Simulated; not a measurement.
# Simulated STM of Ti(0001)-(√3×√3)R30°-I, fcc site

Aim: Tersoff-Hamann images and vacuum spectra of Ti(0001)-(√3×√3)R30°-I, fcc site.

Method: plane-wave DFT, PBE-D3(BJ), built-in PAW, in the first sound run; inputs show where later runs differ.

## 1. The starting structure

The cell holds 13 atoms: 12 Ti and 1 I. Its edges and angles: a = 5.110 Å, b = 5.110 Å, c = 26.556 Å, α = 90.0°, β = 90.0°, γ = 60.0°. Vacuum lies along c.

## 2. Relaxing the slab

The structure is relaxed first, because levels and dipoles at a surface follow the positions of the outer atoms.

File input.yaml:

```yaml
crystal:
  lattice:
    - [5.1095498823, 0.0, 0.0]
    - [2.5547749412, 4.425, 0.0]
    - [0.0, 0.0, 26.5561035637]
  atoms:
    - { symbol: Ti, position: [0.0, 0.33333333, 0.3200770768] }
    - { symbol: Ti, position: [0.33333333, 0.66666667, 0.3200770768] }
    - { symbol: Ti, position: [0.66666667, 0.0, 0.3200770768] }
    - { symbol: Ti, position: [0.0, 0.0, 0.4082790223] }
    - { symbol: Ti, position: [0.33333333, 0.33333333, 0.4082790223] }
    - { symbol: Ti, position: [0.66666667, 0.66666667, 0.4082790223] }
    - { symbol: Ti, position: [0.0, 0.33333333, 0.4964809679] }
    - { symbol: Ti, position: [0.33333333, 0.66666667, 0.4964809679] }
    - { symbol: Ti, position: [0.66666667, 0.0, 0.4964809679] }
    - { symbol: Ti, position: [0.0, 0.0, 0.5846829134] }
    - { symbol: Ti, position: [0.33333333, 0.33333333, 0.5846829134] }
    - { symbol: Ti, position: [0.66666667, 0.66666667, 0.5846829134] }
    - { symbol: I, position: [0.3333333333, 1.0, 0.6799229232] }
kpoints:
  mp_grid: { grid: [6, 6, 1] }
hamiltonian:
  xc: pbe
  dispersion: d3bj
scf:
  occupations: { method: fermi_dirac, width: 0.1 }
  convergence: { dr2_threshold: 1.0e-08 }
efield:
  axis: 3
  dipole_correction: true
  ramp_position: 0.97
  ramp_width: 0.06
relax:
  f_tol: 0.015
  max_steps: 90
  constraints: [{ sites: [0, 1, 2, 3, 4, 5] }]
output:
  write_potential: true
  write_density: true
  volumetric_format: npy
```

Started as:

```
dft run input.yaml --threads 4 --pin off --max-ram 6144MiB --backend cpu --events-out ev --progress --plain --runs-dir out
```

Numbers of over 12 decimals in the logs are rounded to 6 here.

The log of the run:

```text
Engine: dft, x86_64-unknown-linux-gnu
Pseudopotentials: kind: paw
Pseudopotential: Ti, paw, valence charge 12, recommended cutoff 420 eV (normal), Ti.paw
Pseudopotential: I, paw, valence charge 17, recommended cutoff 420 eV (normal), I.paw
Functional definition: PBE
  parameter kappa = 0.804
  parameter beta = 0.066725
  exchange = pbe_x(kappa = kappa, mu = beta*pi^2/3)
  correlation = pbe_c(beta = beta)
Crystal: 13 atoms, lattice volume = 600.427 Å³
Basis set: ecut = 420 eV, 11771 PW (Γ), exchange–correlation on 72×72×360 points (8 copies of the dense FFT grid, shifted against one another)
Bands: 97, of which v1, the nominal top of the filled ones, is band 81 counted from 1 (80 counted from 0)
Symmetry: 6 space group operations
Space group: P31m (ITA 157), of the structure as read, at distance tolerance 8.4e-5 Å
k-points: 7 of 36 (time reversal used)
Non-local potential: Ti, projectors of the file, l = 0: 3, l = 1: 2, l = 2: 3, l = 3: 1
Non-local potential: I, projectors of the file, l = 0: 2, l = 1: 2, l = 2: 2, l = 3: 2
PAW form: soft (Blöchl's): semilocal exchange-correlation on the pseudo side does not see the compensation charge
PAW one-centre angular grid: Ti, 590 points (default); XC on 64 Gauss nodes
PAW one-centre angular grid: I, 590 points (default); XC on 64 Gauss nodes
Initial density: superposition of atomic densities (neutral atoms: chi_scale 0, normalization atom), corrected by the library's trained network
Initial wavefunctions: pseudopotential atomic-orbital guess
Functional: x = pbe(κ = 0.804, μ = 0.219515), c = pbe(β = 0.066725)
SCF iter   1: F=—  HF=-37511.668985 eV  |F-HF|=—  |Δ(HF+E_count)|=         —  Δρ=1.18e-2  dr2=2.10e1  ethr=1.77e-3  p=0.008 e·Å  D=2.55e-3 V/Å  ΔV_dip=-0.07 eV  dr2_dipole=9.00e0  V_vac-E_F(+/−)=3.92/3.99 eV  ⟨swp⟩=9.7  Hψ=3142  notcnv=0
efield: sawtooth ramp at fractional position 0.9700 (set: `efield.ramp_position`, or a place that a band, a saddle search or an elastic batch's reference lends), width 0.0600; the density the first Hamiltonian is built on has a dipole p = 0.008 e·Å; the dipole correction subtracts the counter field D = 2.55e-3 V/Å, which shifts the + side's vacuum level by -0.07 eV against the − side's; the planar-averaged density in the ramp window peaks in size at 7.1e-5 e/Å³
preconditioner: auto → LDOS  [metal: Δε(μ)=0.044 eV  Ē_g=2.779 eV  σ=0.100 eV  W_gap=0.11  n_scr=108 (ndim 8)  ℏωp=11.2 eV  f_vac=0.525  D(μ)=24.22/eV (n_scr^D=190)  β→1.0]
SCF iter   2: F=—  HF=-37511.504854 eV  |F-HF|=—  |Δ(HF+E_count)|=   1.64e-1  Δρ=2.50e-3  dr2=2.43e-1  ethr=1.77e-3  p=0.017 e·Å  D=5.19e-3 V/Å  ΔV_dip=-0.14 eV  dr2_dipole=6.04e-2  V_vac-E_F(+/−)=4.24/4.38 eV  ⟨swp⟩=2.0  Hψ=798  notcnv=0
SCF iter   3: F=—  HF=-37511.505698 eV  |F-HF|=—  |Δ(HF+E_count)|=   8.44e-4  Δρ=8.10e-4  dr2=6.86e-3  ethr=1.51e-4  p=0.029 e·Å  D=8.64e-3 V/Å  ΔV_dip=-0.23 eV  dr2_dipole=6.41e-4  V_vac-E_F(+/−)=4.15/4.38 eV  ⟨swp⟩=2.0  Hψ=806  notcnv=0
SCF iter   4: F=—  HF=-37511.504895 eV  |F-HF|=—  |Δ(HF+E_count)|=   8.03e-4  Δρ=2.87e-4  dr2=1.20e-3  ethr=4.26e-6  p=0.028 e·Å  D=8.52e-3 V/Å  ΔV_dip=-0.23 eV  dr2_dipole=5.03e-5  V_vac-E_F(+/−)=4.16/4.39 eV  ⟨swp⟩=2.6  Hψ=1281  notcnv=0
SCF iter   5: F=—  HF=-37511.505139 eV  |F-HF|=—  |Δ(HF+E_count)|=   2.45e-4  Δρ=1.76e-4  dr2=3.78e-4  ethr=7.43e-7  p=0.031 e·Å  D=9.38e-3 V/Å  ΔV_dip=-0.25 eV  dr2_dipole=5.34e-5  V_vac-E_F(+/−)=4.15/4.40 eV  ⟨swp⟩=2.4  Hψ=1203  notcnv=0
SCF iter   6: F=—  HF=-37511.505152 eV  |F-HF|=—  |Δ(HF+E_count)|=   1.32e-5  Δρ=6.47e-5  dr2=4.55e-5  ethr=2.35e-7  p=0.031 e·Å  D=9.34e-3 V/Å  ΔV_dip=-0.25 eV  dr2_dipole=6.12e-6  V_vac-E_F(+/−)=4.15/4.40 eV  ⟨swp⟩=3.0  Hψ=1245  notcnv=0
SCF iter   7: F=—  HF=-37511.504987 eV  |F-HF|=—  |Δ(HF+E_count)|=   1.66e-4  Δρ=2.19e-5  dr2=2.51e-6  ethr=2.83e-8  p=0.031 e·Å  D=9.43e-3 V/Å  ΔV_dip=-0.25 eV  dr2_dipole=2.44e-7  V_vac-E_F(+/−)=4.15/4.40 eV  ⟨swp⟩=2.4  Hψ=1198  notcnv=0
SCF iter   8: F=—  HF=-37511.504866 eV  |F-HF|=—  |Δ(HF+E_count)|=   1.21e-4  Δρ=1.04e-5  dr2=8.69e-7  ethr=1.56e-9  p=0.031 e·Å  D=9.43e-3 V/Å  ΔV_dip=-0.25 eV  dr2_dipole=1.63e-8  V_vac-E_F(+/−)=4.15/4.40 eV  ⟨swp⟩=2.9  Hψ=1281  notcnv=0
SCF iter   9: F=—  HF=-37511.504866 eV  |F-HF|=—  |Δ(HF+E_count)|=   5.03e-7  Δρ=3.79e-6  dr2=1.16e-7  ethr=5.40e-10  p=0.031 e·Å  D=9.44e-3 V/Å  ΔV_dip=-0.25 eV  dr2_dipole=8.53e-9  V_vac-E_F(+/−)=4.15/4.40 eV  ⟨swp⟩=2.0  Hψ=1170  notcnv=0
SCF iter  10: F=—  HF=-37511.504867 eV  |F-HF|=—  |Δ(HF+E_count)|=   1.72e-7  Δρ=1.48e-6  dr2=1.50e-8  ethr=7.20e-11  p=0.031 e·Å  D=9.44e-3 V/Å  ΔV_dip=-0.25 eV  dr2_dipole=1.29e-9  V_vac-E_F(+/−)=4.15/4.40 eV  ⟨swp⟩=3.9  Hψ=1577  notcnv=0
SCF iter  11: F=-37511.504867 eV  HF=-37511.504867 eV  |F-HF|=1.04e-8  |Δ(HF+E_count)|=   4.00e-8  Δρ=5.31e-7  dr2=1.18e-9  ethr=6.21e-12  p=0.031 e·Å  D=9.44e-3 V/Å  ΔV_dip=-0.25 eV  dr2_dipole=6.04e-12  V_vac-E_F(+/−)=4.15/4.40 eV  ⟨swp⟩=10.6  Hψ=4526  notcnv=0
SCF 1 converged in 11 iterations: F = -37511.504867 eV  dr2 = 1.18e-9
  greatest PAW one-centre occupation: 0.999 electrons in one spin orbital (limit 2), on the Ti atom at site 8 (counted from 0), in its partial waves of l = 0
relax step   1: F+E_penalty+E_count = -37511.50486664 eV  Δ(F+E_penalty+E_count) = +0.000e0 eV  max|allowed force component| = 1.206e0 eV/Å  Δτ_max = 0.0000 Å  (11 SCF iters, accepted)
Initial density: handed on by an earlier stage of this run
Initial wavefunctions: those handed on with the density
iter 1 solved again at ethr=1.43e-3 eV; its pass at ethr=3.10e-3 eV (dr2=2.30e0 eV) is discarded
SCF iter   1: F=—  HF=-37511.847622 eV  |F-HF|=—  |Δ(HF+E_count)|=         —  Δρ=7.09e-3  dr2=3.33e0  ethr=1.43e-3  p=0.031 e·Å  D=9.44e-3 V/Å  ΔV_dip=-0.25 eV  dr2_dipole=6.58e-1  V_vac-E_F(+/−)=4.17/4.42 eV  ⟨swp⟩=1.0  Hψ=2106  notcnv=0
efield: sawtooth ramp at fractional position 0.9700 (set: `efield.ramp_position`, or a place that a band, a saddle search or an elastic batch's reference lends), width 0.0600; the density the first Hamiltonian is built on has a dipole p = 0.031 e·Å; the dipole correction subtracts the counter field D = 9.44e-3 V/Å, which shifts the + side's vacuum level by -0.25 eV against the − side's; the planar-averaged density in the ramp window peaks in size at 7.2e-6 e/Å³
preconditioner: auto → LDOS  [metal: Δε(μ)=0.007 eV  Ē_g=2.813 eV  σ=0.100 eV  W_gap=0.02  n_scr=108 (ndim 8)  ℏωp=11.2 eV  f_vac=0.532  D(μ)=23.70/eV (n_scr^D=190)  β→1.0]
[...]
iter 1 solved again at ethr=7.52e-4 eV; its pass at ethr=3.10e-3 eV (dr2=1.21e0 eV) is discarded
SCF iter   1: F=—  HF=-37511.913524 eV  |F-HF|=—  |Δ(HF+E_count)|=         —  Δρ=4.46e-3  dr2=1.37e0  ethr=7.52e-4  p=0.082 e·Å  D=2.48e-2 V/Å  ΔV_dip=-0.66 eV  dr2_dipole=2.28e-1  V_vac-E_F(+/−)=3.76/4.42 eV  ⟨swp⟩=1.0  Hψ=1873  notcnv=0
efield: sawtooth ramp at fractional position 0.9700 (set: `efield.ramp_position`, or a place that a band, a saddle search or an elastic batch's reference lends), width 0.0600; the density the first Hamiltonian is built on has a dipole p = 0.082 e·Å; the dipole correction subtracts the counter field D = 2.48e-2 V/Å, which shifts the + side's vacuum level by -0.66 eV against the − side's; the planar-averaged density in the ramp window peaks in size at 6.6e-6 e/Å³
eigensolver tolerance schedule calibrated: the retry pair's looser diagonalisation under-reported the residual by θ = 0.11 (0.18/decade); ethr = c·dr2/N_el runs at the constant in force after the calibration composes with the one it found (an armed cap, an earlier calibration), c = 2.9e-2
preconditioner: auto → LDOS  [metal: Δε(μ)=0.024 eV  Ē_g=2.920 eV  σ=0.100 eV  W_gap=0.06  n_scr=108 (ndim 8)  ℏωp=11.2 eV  f_vac=0.542  D(μ)=22.42/eV (n_scr^D=176)  β→1.0]
SCF iter   2: F=—  HF=-37511.888690 eV  |F-HF|=—  |Δ(HF+E_count)|=   2.48e-2  Δρ=9.92e-4  dr2=2.59e-2  ethr=2.49e-4  p=0.082 e·Å  D=2.47e-2 V/Å  ΔV_dip=-0.65 eV  dr2_dipole=1.42e-4  V_vac-E_F(+/−)=3.77/4.43 eV  ⟨swp⟩=2.0  Hψ=740  notcnv=0
SCF iter   3: F=—  HF=-37511.888543 eV  |F-HF|=—  |Δ(HF+E_count)|=   1.47e-4  Δρ=3.49e-4  dr2=2.33e-3  ethr=4.71e-6  p=0.081 e·Å  D=2.46e-2 V/Å  ΔV_dip=-0.65 eV  dr2_dipole=3.69e-7  V_vac-E_F(+/−)=3.77/4.42 eV  ⟨swp⟩=3.0  Hψ=1127  notcnv=0
SCF iter   4: F=—  HF=-37511.888358 eV  |F-HF|=—  |Δ(HF+E_count)|=   1.85e-4  Δρ=7.47e-5  dr2=1.39e-4  ethr=4.24e-7  p=0.082 e·Å  D=2.48e-2 V/Å  ΔV_dip=-0.66 eV  dr2_dipole=2.56e-5  V_vac-E_F(+/−)=3.76/4.42 eV  ⟨swp⟩=2.3  Hψ=1248  notcnv=0
SCF iter   5: F=—  HF=-37511.888370 eV  |F-HF|=—  |Δ(HF+E_count)|=   1.25e-5  Δρ=3.18e-5  dr2=2.56e-5  ethr=2.54e-8  p=0.082 e·Å  D=2.47e-2 V/Å  ΔV_dip=-0.66 eV  dr2_dipole=4.09e-6  V_vac-E_F(+/−)=3.77/4.42 eV  ⟨swp⟩=2.9  Hψ=1351  notcnv=0
SCF iter   6: F=—  HF=-37511.888200 eV  |F-HF|=—  |Δ(HF+E_count)|=   1.71e-4  Δρ=1.18e-5  dr2=2.00e-6  ethr=4.66e-9  p=0.082 e·Å  D=2.48e-2 V/Å  ΔV_dip=-0.66 eV  dr2_dipole=2.17e-7  V_vac-E_F(+/−)=3.76/4.42 eV  ⟨swp⟩=2.3  Hψ=1196  notcnv=0
SCF iter   7: F=—  HF=-37511.888201 eV  |F-HF|=—  |Δ(HF+E_count)|=   9.60e-7  Δρ=4.09e-6  dr2=2.65e-7  ethr=3.63e-10  p=0.082 e·Å  D=2.48e-2 V/Å  ΔV_dip=-0.66 eV  dr2_dipole=6.64e-10  V_vac-E_F(+/−)=3.76/4.42 eV  ⟨swp⟩=3.0  Hψ=1491  notcnv=0
SCF iter   8: F=—  HF=-37511.888201 eV  |F-HF|=—  |Δ(HF+E_count)|=   5.59e-8  Δρ=1.40e-6  dr2=2.04e-8  ethr=4.83e-11  p=0.082 e·Å  D=2.48e-2 V/Å  ΔV_dip=-0.66 eV  dr2_dipole=3.35e-9  V_vac-E_F(+/−)=3.76/4.42 eV  ⟨swp⟩=3.7  Hψ=1352  notcnv=0
SCF iter   9: F=-37511.888201 eV  HF=-37511.888201 eV  |F-HF|=5.22e-9  |Δ(HF+E_count)|=   3.91e-8  Δρ=5.49e-7  dr2=3.19e-9  ethr=1.82e-12  p=0.082 e·Å  D=2.48e-2 V/Å  ΔV_dip=-0.66 eV  dr2_dipole=7.39e-12  V_vac-E_F(+/−)=3.76/4.42 eV  ⟨swp⟩=10.7  Hψ=4740  notcnv=0
SCF 5 converged in 9 iterations: F = -37511.888201 eV  dr2 = 3.19e-9
relax step   5: F+E_penalty+E_count = -37511.88820067 eV  Δ(F+E_penalty+E_count) = -6.456e-3 eV  max|allowed force component| = 1.072e-2 eV/Å  Δτ_max = 0.0334 Å  (9 SCF iters, accepted)
NSCF: frozen V_eff on 7 k-points
the band table was solved once a step of the walk had ended and its energy, with any forces and stress, was formed, with the checks that follow a solve (2926 applications of the Hamiltonian). They found nothing against the state; the energy, forces and stress were not computed again (output.eigenvalues in the input reference)
WARN: The output density's exchange-correlation potential varies sharply where the density is thin. Do not read a vacuum level from v_tot or v_xc, or from such a field of the output density. On a cell that repeats whose density bears no net charge and no dipole along the vacuum's axis use v_es (v_loc + v_h of the components); under efield.dipole_correction with no amplitude use v_es + v_field, which holds any externa [...]
SCF converged after 9 iterations
Free energy (F): -37511.888201 eV
Harris-Foulkes:  -37511.888201 eV  (|F-HF|=5.22e-9)
Internal energy: -37511.150325 eV  (E = F + TS)
E sigma→0 (E₀):  -37511.519263 eV
Entropy (-TS):   -0.737876 eV (-56.760 meV/atom)
Fermi energy:    2.832984 eV
Dipole field:    D = 0.024785 V/Å  (p = 0.082241 e·Å, saw-weighted, corrected)
Work function:   Φ+ = 3.7636 eV   Φ− = 4.4218 eV
Levels:          The Fermi level and band energies are counted from a zero that moves with the ramp; work functions are not
--- Per-component energies (eV) ---
  E_band       = -3866.004430
  E_kinetic    = 3452.792334
  E_local      = -183853.470147  (includes V_loc(G=0)·N_el)
  E_nonlocal   = 11.864674
  E_hartree    = 90287.326379
  E_xc         = -1292.150412
  E_vxc        = -1584.360592  (∫ρ·V_xc dr)
  E_paw        = -17389.354527  (= ΣΔE_a)
  E_vpaw       = -2470.414699  (= ΣTr[D̂ρ^β])
  E_aug_tail   = 0.001442  (compensation charges beyond the density's cutoff)
  E_efield     = 0.001019  (sawtooth field / dipole correction)
  E_vefield    = 2.930904  (∫n·V_field dr)
  E_ewald      = 71277.766620
  E_disp       = -5.927709  (pairwise vdW)
  E_smearing   = -0.737876  (= −TS)
  E_closure    = 0.000000  (closes the sum)
  Σ components = -37511.888201   (vs F -37511.888201, Δ=0.00e0)
--- Forces (eV/Å), atoms counted from 1 ---
  atom   1  Ti    -0.00904045     0.01565852     0.69893259
  atom   2  Ti    -0.00904045    -0.01565852     0.69893259
  atom   3  Ti     0.01808091    -0.00000000     0.69893259
  atom   4  Ti    -0.01987535     0.00000000    -0.70932012
  atom   5  Ti     0.00993768     0.01721256    -0.70932012
  atom   6  Ti     0.00993768    -0.01721256    -0.70932012
  atom   7  Ti    -0.00207214     0.00358905     0.00605388
  atom   8  Ti    -0.00207214    -0.00358905     0.00605388
  atom   9  Ti     0.00414427    -0.00000000     0.00605388
  atom  10  Ti    -0.01072385     0.00000000     0.00129135
  atom  11  Ti     0.00536193     0.00928713     0.00129135
  atom  12  Ti     0.00536193    -0.00928713     0.00129135
  atom  13  I      0.00000000    -0.00000000     0.00913969
  max |Σ_I F_I| component: 1.28e-5 eV/Å
--- Band table (eV; the first three rows and the last of 7) ---
  k-point 0: bands = [... 77 lower, 2.7720, 2.7885, 2.8341, 2.8341, 2.8749, 2.9381, 2.9452, 3.1239, ... 12 higher]
  k-point 1: bands = [... 77 lower, 2.7051, 2.7541, 2.7875, 2.8463, 2.9753, 3.0579, 3.1035, 3.1477, ... 12 higher]
  k-point 2: bands = [... 77 lower, 2.4908, 2.6036, 2.6734, 2.8658, 2.9327, 3.0141, 3.0258, 3.1284, ... 12 higher]
  k-point 6: bands = [... 77 lower, 2.3249, 2.8248, 2.8248, 2.8798, 2.9280, 2.9280, 3.2915, 3.3196, ... 12 higher]
--- Relaxed structure (5 steps of the walk, 5 accepted, 0 SCFs on fresh bases) ---
  F+E_penalty+E_count = -37511.88820067 eV   max|allowed force component| = 1.072e-2 eV/Å
  atoms:
    - { symbol: Ti, position: [0.0, 0.333333, 0.3200770768] }
    - { symbol: Ti, position: [0.333333, 0.666667, 0.3200770768] }
    - { symbol: Ti, position: [0.666667, 0, 0.3200770768] }
    - { symbol: Ti, position: [1.6666666309170168e-9, 0.0, 0.408279] }
    - { symbol: Ti, position: [0.333333, 0.333333, 0.408279] }
    - { symbol: Ti, position: [0.666666665, 0.666667, 0.408279] }
    - { symbol: Ti, position: [0.00238204, 0.330951, 0.495230] }
    - { symbol: Ti, position: [0.333333, 0.669049, 0.495230] }
    - { symbol: Ti, position: [0.664285, 1.3053181646283984e-19, 0.495230] }
    - { symbol: Ti, position: [-0.012054, 9.627674105942664e-19, 0.576945] }
    - { symbol: Ti, position: [0.333333, 0.345387, 0.576945] }
    - { symbol: Ti, position: [0.678720, 0.654613, 0.576945] }
    - { symbol: I, position: [0.333333, 1.0, 0.660649] }
```

Elapsed: 48 s, on 4 threads of Intel Xeon Platinum 8488C (Sapphire Rapids), shared host; peak memory 1.6 GiB; 3 min of CPU time.

The steps of the relaxation:

```tsv
step	energy less that of the first step (eV)	largest force component (eV/Å)
1	0.0000	1.2057
2	-0.2515	0.7389
3	-0.3577	0.1733
4	-0.3769	0.0777
5	-0.3833	0.0107
```

The run keeps the 6 symmetry operations that it works with, so distortions that break them were not tested.

The atoms that moved most (Å):

```tsv
atom	dx	dy	dz	length
I13	0.000	0.000	-0.512	0.512
Ti11	0.031	0.053	-0.205	0.215
Ti12	0.031	-0.053	-0.205	0.215
Ti10	-0.062	0.000	-0.205	0.215
Ti9	-0.012	0.000	-0.033	0.035
Ti8	0.006	0.011	-0.033	0.035
Ti7	0.006	-0.011	-0.033	0.035
```

This step gave:

| Item | Value |
| --- | --- |
| energy at zero smearing | -37511.5193 eV |
| work function, upper face | 3.764 eV |
| work function, lower face | 4.422 eV |
| dipole along the normal | 0.08224 e·Å |
| step between the vacuum levels | -0.6582 eV |

The relaxation took 5 steps and lowered the energy by 0.38 eV; the largest force on the free atoms ends at 0.011 eV/Å.

The work function of the upper face is 3.76 eV.

[end of part 1 of 3]

[Logs are printed without paths, hosts, clocks, repeated set-up lines and the standing remarks that a program may print on its own settings, such as how far it seeks lower states.]

[Hosts, paths, dates, database ids (printed as entryN), source tags and the programs' standing remarks are cut or masked in the printed files.]
